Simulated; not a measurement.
# Electron–phonon scattering in MnW2 in the C11b ordering, part 2 of 5

The plan: relax MnW2 in the C11b ordering, check its phonons, and, if the lattice is stable, compute its Eliashberg function and ρ(T).

DFT PBE, scalar-relativistic, plane waves, PAW.

So far. Step 2 (Rough relaxation): The largest force is now 0.014 eV/Å and the largest stress component 0.30 GPa.

The structure was built from a prototype and need not be the compound's stable phase.

## 3. Relaxation

The structure is brought to rest under this functional.

The input, input.yaml:

```yaml
crystal:
  lattice:
    - [3.1041734408, 0.0, 0.0]
    - [0.0, 3.1041734408, 0.0]
    - [1.5520867204, 1.5520867204, 4.5492661711]
  atoms:
    - { symbol: Mn, position: [0.0, 0.0, 0.0], spin: 1.47 }
    - { symbol: W, position: [0.6626723608, 0.6626723608, 0.6746552785] }
    - { symbol: W, position: [0.3373276392, 0.3373276392, 0.3253447215] }
kpoints:
  mp_grid: { grid: [10, 10, 10] }
hamiltonian:
  xc: pbe
scf:
  occupations: { method: gaussian, width: 0.1 }
output:
  forces: true
  stress: true
  eigenvalues: true
  populations: true
  write_density: true
  write_potential: true
  elf: true
  volumetric_format: npy
magnetization:
  spin_polarized: true
relax:
  adjacent_minimum: "off"
  f_tol: 0.005
  max_steps: 80
  cell: { stress_tol: 0.05 }
```

Started as:

```sh
> dft run input.yaml --threads 4 --pin off --max-ram 8192MiB --backend cpu --events-out ev --progress --plain --runs-dir out
```

Numbers of over 12 decimals in the logs are rounded to 6 here.

Log:

```text
[the first part of the log is left out]
  E_closure    = -0.000000  (closes the sum)
  Σ components = -24668.009591   (vs F -24668.009591, Δ=0.00e0)
--- Forces (eV/Å), atoms counted from 1 ---
  atom   1  Mn    -0.00000000    -0.00000000     0.00000000
  atom   2  W      0.00000000     0.00000000    -0.00043185
  atom   3  W      0.00000000     0.00000000     0.00043185
  max |Σ_I F_I| component: 5.42e-20 eV/Å
--- Stress (GPa, compression-positive) ---
        0.005543       0.000000       0.000000
        0.000000       0.005543       0.000000
        0.000000       0.000000       0.011260
  P = ⅓ Tr σ = 0.0074 GPa (0.074 kbar)
--- Band table (eV; the first three rows and the last of 204) ---
[...]
--- Relaxed structure (4 steps of the walk, 4 accepted, 1 SCFs on fresh bases) ---
[...]
cell:  # Å, volume = 43.7576 Å³
    - [3.099436, 0, 0.0]
    - [0, 3.099436, 0.0]
    - [1.549718, 1.549718, 4.554993]
  atoms:
    - { symbol: Mn, position: [0, 0, 0] }
    - { symbol: W, position: [0.662340, 0.662340, 0.675321] }
    - { symbol: W, position: [0.337660, 0.337660, 0.324679] }
--- Löwdin populations: 3 sites ---
  site symbol       q [e]    m [muB]
     0     Mn     14.7746     1.2362
     1      W     13.8794    -0.1401
     2      W     13.8794    -0.1401
  spilling = 0.010850 (of n_electrons = 43.000000)
```

Run time: 17 s. Hardware: 4 threads of Arm Neoverse V2, shared host; peak memory 0.52 GiB.

Relaxation path:

| step | energy less that of the first step (eV) | largest force component (eV/Å) | pressure (GPa) | volume (Å³) |
| --- | --- | --- | --- | --- |
| 1 | 0.0000 | 0.0481 | -0.33 | 43.84 |
| 2 | -0.0003 | 0.0025 | 0.17 | 43.72 |
| 3 | -0.0004 | 0.0109 | -0.05 | 43.76 |
| 4 | -0.0004 | 0.0004 | 0.01 | 43.76 |
| 5 | -0.0003 | 0.0004 | 0.01 | 43.76 |

The log counts 1 steps on a newly chosen plane-wave basis, not all of them marked here; energy and pressure can jump at such steps.

| conventional cell, symmetrised | before | after | change |
| --- | --- | --- | --- |
| a (Å) | 3.104 | 3.099 | -0.2 % |
| b (Å) | 3.104 | 3.099 | -0.2 % |
| c (Å) | 9.099 | 9.110 | +0.1 % |
| volume (Å³/atom) | 14.61 | 14.59 | -0.2 % |

The relaxed structure:

```cif
data_structure
_symmetry_space_group_name_H-M 'P 1'
_symmetry_Int_Tables_number 1
_cell_length_a 3.0994
_cell_length_b 3.0994
_cell_length_c 5.0548
_cell_angle_alpha 72.147
_cell_angle_beta 72.147
_cell_angle_gamma 90.000
_cell_volume 43.76
loop_
_atom_site_label
_atom_site_type_symbol
_atom_site_fract_x
_atom_site_fract_y
_atom_site_fract_z
_atom_site_occupancy
Mn1 Mn 0.00000 0.00000 0.00000 1
W2 W 0.66234 0.66234 0.67532 1
W3 W 0.33766 0.33766 0.32468 1
```

This step gave:

```yaml
magnetization: 0.9079 μB
absolute_magnetization: 1.498 μB
site_moments: 1.185, -0.08568, -0.08568 μB
pressure: 0.007448 GPa
volume_per_atom: 14.59 Å³
```

Spin density in the ac plane of the conventional cell at fractional y = 0.000, with atoms of Mn and W within 0.2 Å of it.

Ten even steps from '_' (0.0 e/Å³) to '@' (2.1 e/Å³), each cell a mean:
```
##++::..______________..--++
::..______________________..
____________________________
____________________________
____________________________
____________________________
____________________________
____________________________
____________________________
____________________________
____________________________
____________________________
____________________________
____________________________
____________________________
____________________________
____________________________
____________________________
____________________________
____________________________
____________________________
____________________________
==::..__________________..--
@@##--..______________::==%%
```
Columns run along a (3.1 Å), rows up along c (9.1 Å), edges of the conventional cell, whose origin can differ from the input's. Atoms in or near the plane, at fractional coordinates: Mn at (0.00, 0.00), W at (0.00, 0.34), W at (0.00, 0.66).

Valence density in the ac plane of the conventional cell at fractional y = 0.000, with atoms of Mn and W within 0.2 Å of it. It is the smooth field of the valence electrons, not physical close to the nuclei.

Values in e/Å³, 24 rows by 14 columns, each cell a mean:
```
17 13  5  2  1  0  0  0  0  0  1  2  7 14
 3  2  1  1  0  0  0  0  0  0  0  1  2  3
 0  0  0  0  0  0  0  0  0  0  0  0  0  0
 0  0  0  0  0  0  0  0  0  0  0  0  0  0
 0  0  0  0  0  0  0  0  0  0  0  0  0  0
 1  1  1  0  0  0  0  0  0  0  0  1  1  1
 4  4  3  1  1  0  0  0  0  0  1  2  3  4
 4  5  4  2  1  0  0  0  0  0  1  3  5  5
 5  5  4  2  1  0  0  0  0  0  1  3  5  5
 3  3  2  1  0  0  0  0  0  0  1  1  2  3
 1  1  1  0  0  0  0  0  0  0  0  0  1  1
 0  0  0  0  0  0  0  0  0  0  0  0  0  0
 0  0  0  0  0  0  0  0  0  0  0  0  0  0
 2  1  1  1  0  0  0  0  0  0  0  1  1  1
 5  4  3  2  1  0  0  0  0  0  1  2  4  4
 4  5  5  3  1  0  0  0  0  0  1  3  5  5
 5  5  4  2  1  0  0  0  0  0  1  3  4  5
 3  2  2  1  0  0  0  0  0  0  1  1  2  2
 1  1  0  0  0  0  0  0  0  0  0  0  0  1
 0  0  0  0  0  0  0  0  0  0  0  0  0  0
 0  0  0  0  0  0  0  0  0  0  0  0  0  0
 1  1  1  0  0  0  0  0  0  0  0  0  1  1
 8  6  3  1  0  0  0  0  0  0  0  1  4  7
24 17  7  2  1  0  0  0  0  0  1  3 10 20
```
Columns run along a (3.1 Å), rows up along c (9.1 Å), edges of the conventional cell, whose origin can differ from the input's. Atoms in or near the plane, at fractional coordinates: Mn at (0.00, 0.00), W at (0.00, 0.34), W at (0.00, 0.66).

Electrostatic potential energy in the ac plane of the conventional cell at fractional y = 0.000, with atoms of Mn and W within 0.2 Å of it. With pseudopotentials it is smooth inside the atoms' cores, unlike the true potential.

Ten even steps from '_' (-46 eV) to '@' (23 eV), each cell a mean:
```
..::--++%%@@@@@@@@@@##++::..
==++**%%@@@@@@@@@@@@@@##**++
%%%%@@@@@@@@@@@@@@@@@@@@@@%%
@@@@@@@@@@@@@@@@@@@@@@@@@@@@
@@@@@@@@@@@@@@@@@@@@@@@@@@@@
****##%%@@@@@@@@@@@@@@%%##**
..::--**%%@@@@@@@@%%##++--..
____..--**%%@@@@@@%%++::____
____..==**%%@@@@@@%%**--..__
::--==**%%@@@@@@@@@@%%**==::
####%%%%@@@@@@@@@@@@@@%%%%##
@@@@@@@@@@@@@@@@@@@@@@@@@@@@
%%%%@@@@@@@@@@@@@@@@@@@@@@%%
++++**%%@@@@@@@@@@@@%%##**++
__..--++##@@@@@@@@%%##==::..
____..--**%%@@@@@@%%++::____
____::==##%%@@@@@@%%**--..__
--==++##%%@@@@@@@@@@%%**++--
%%%%%%@@@@@@@@@@@@@@@@@@%%%%
@@@@@@@@@@@@@@@@@@@@@@@@@@@@
@@@@@@@@@@@@@@@@@@@@@@@@@@@@
####%%@@@@@@@@@@@@@@@@@@%%##
::--++##%%@@@@@@@@@@%%**==--
....::++%%@@@@@@@@@@##==::..
```
Columns run along a (3.1 Å; values clipped at the 3rd and 97th percentile), rows up along c (9.1 Å), edges of the conventional cell, whose origin can differ from the input's. Atoms in or near the plane, at fractional coordinates: Mn at (0.00, 0.00), W at (0.00, 0.34), W at (0.00, 0.66).

The largest force is now 4.3e-4 eV/Å and the largest stress component 0.011 GPa.

## 4. Tight relaxation

Phonons are second derivatives about the minimum, so the remaining forces must be small: the thresholds are tightened.

The input, input.yaml:

```yaml
crystal:
  lattice:
    - [3.0994361875, 0.0, 0.0]
    - [0.0, 3.0994361875, 0.0]
    - [1.5497180937, 1.5497180937, 4.5549927359]
  atoms:
    - { symbol: Mn, position: [0.0, 0.0, 0.0], spin: 1.3 }
    - { symbol: W, position: [0.6623395646, 0.6623395646, 0.6753208709] }
    - { symbol: W, position: [0.3376604354, 0.3376604354, 0.3246791291] }
kpoints:
  mp_grid: { grid: [10, 10, 10] }
hamiltonian:
  xc: pbe
scf:
  occupations: { method: gaussian, width: 0.15 }
output:
  forces: true
  stress: true
  eigenvalues: true
  populations: true
magnetization:
  spin_polarized: true
relax:
  adjacent_minimum: "off"
  f_tol: 0.001
  max_steps: 60
  cell: { stress_tol: 0.01 }
```

Log:

```text
[the first part of the log is left out]
  E_closure    = -0.000000  (closes the sum)
  Σ components = -24668.020177   (vs F -24668.020177, Δ=0.00e0)
--- Forces (eV/Å), atoms counted from 1 ---
  atom   1  Mn     0.00000000     0.00000000     0.00000000
  atom   2  W      0.00000000     0.00000000    -0.00042358
  atom   3  W     -0.00000000    -0.00000000     0.00042358
  max |Σ_I F_I| component: 0.00e0 eV/Å
--- Stress (GPa, compression-positive) ---
        0.000290      -0.000000       0.000000
[...]
cell:  # Å, volume = 43.7754 Å³
    - [3.100666, -1.024429221999736e-19, 1.7017976901771525e-11]
    - [-1.0244292220014972e-19, 3.100666, 1.701797693384512e-11]
    - [1.550333, 1.550333, 4.553240]
  atoms:
    - { symbol: Mn, position: [0, 0, 0] }
    - { symbol: W, position: [0.662387, 0.662387, 0.675225] }
    - { symbol: W, position: [0.337613, 0.337613, 0.324775] }
--- Löwdin populations: 3 sites ---
  site symbol       q [e]    m [muB]
     0     Mn     14.7729     1.2483
     1      W     13.8801    -0.1384
     2      W     13.8801    -0.1384
  spilling = 0.010858 (of n_electrons = 43.000000)
[key lines of the parts left out:]
P = ⅓ Tr σ = 0.0001 GPa (0.001 kbar)
```

Run time: 17 s. Hardware: 4 threads; peak memory 0.52 GiB.

Little changed from the start: no atom moved by 0.005 Å and no cell edge by 0.1 %.

This step gave:

```
magnetization          : 0.9242 μB
absolute magnetization : 1.507 μB
site moments           : 1.198, -0.08451, -0.08451 μB
pressure               : 9.85e-5 GPa
```

The largest force is now 4.2e-4 eV/Å and the largest stress component 2.9e-4 GPa, small enough for phonons.

(Continued in part 3 of 5.)

[Logs are printed without paths, hosts, clocks, repeated set-up lines and the standing remarks that a program may print on its own settings, such as how far it seeks lower states.]

[Hosts, paths, dates, database ids (printed as entryN), source tags and the programs' standing remarks are cut or masked in the printed files.]
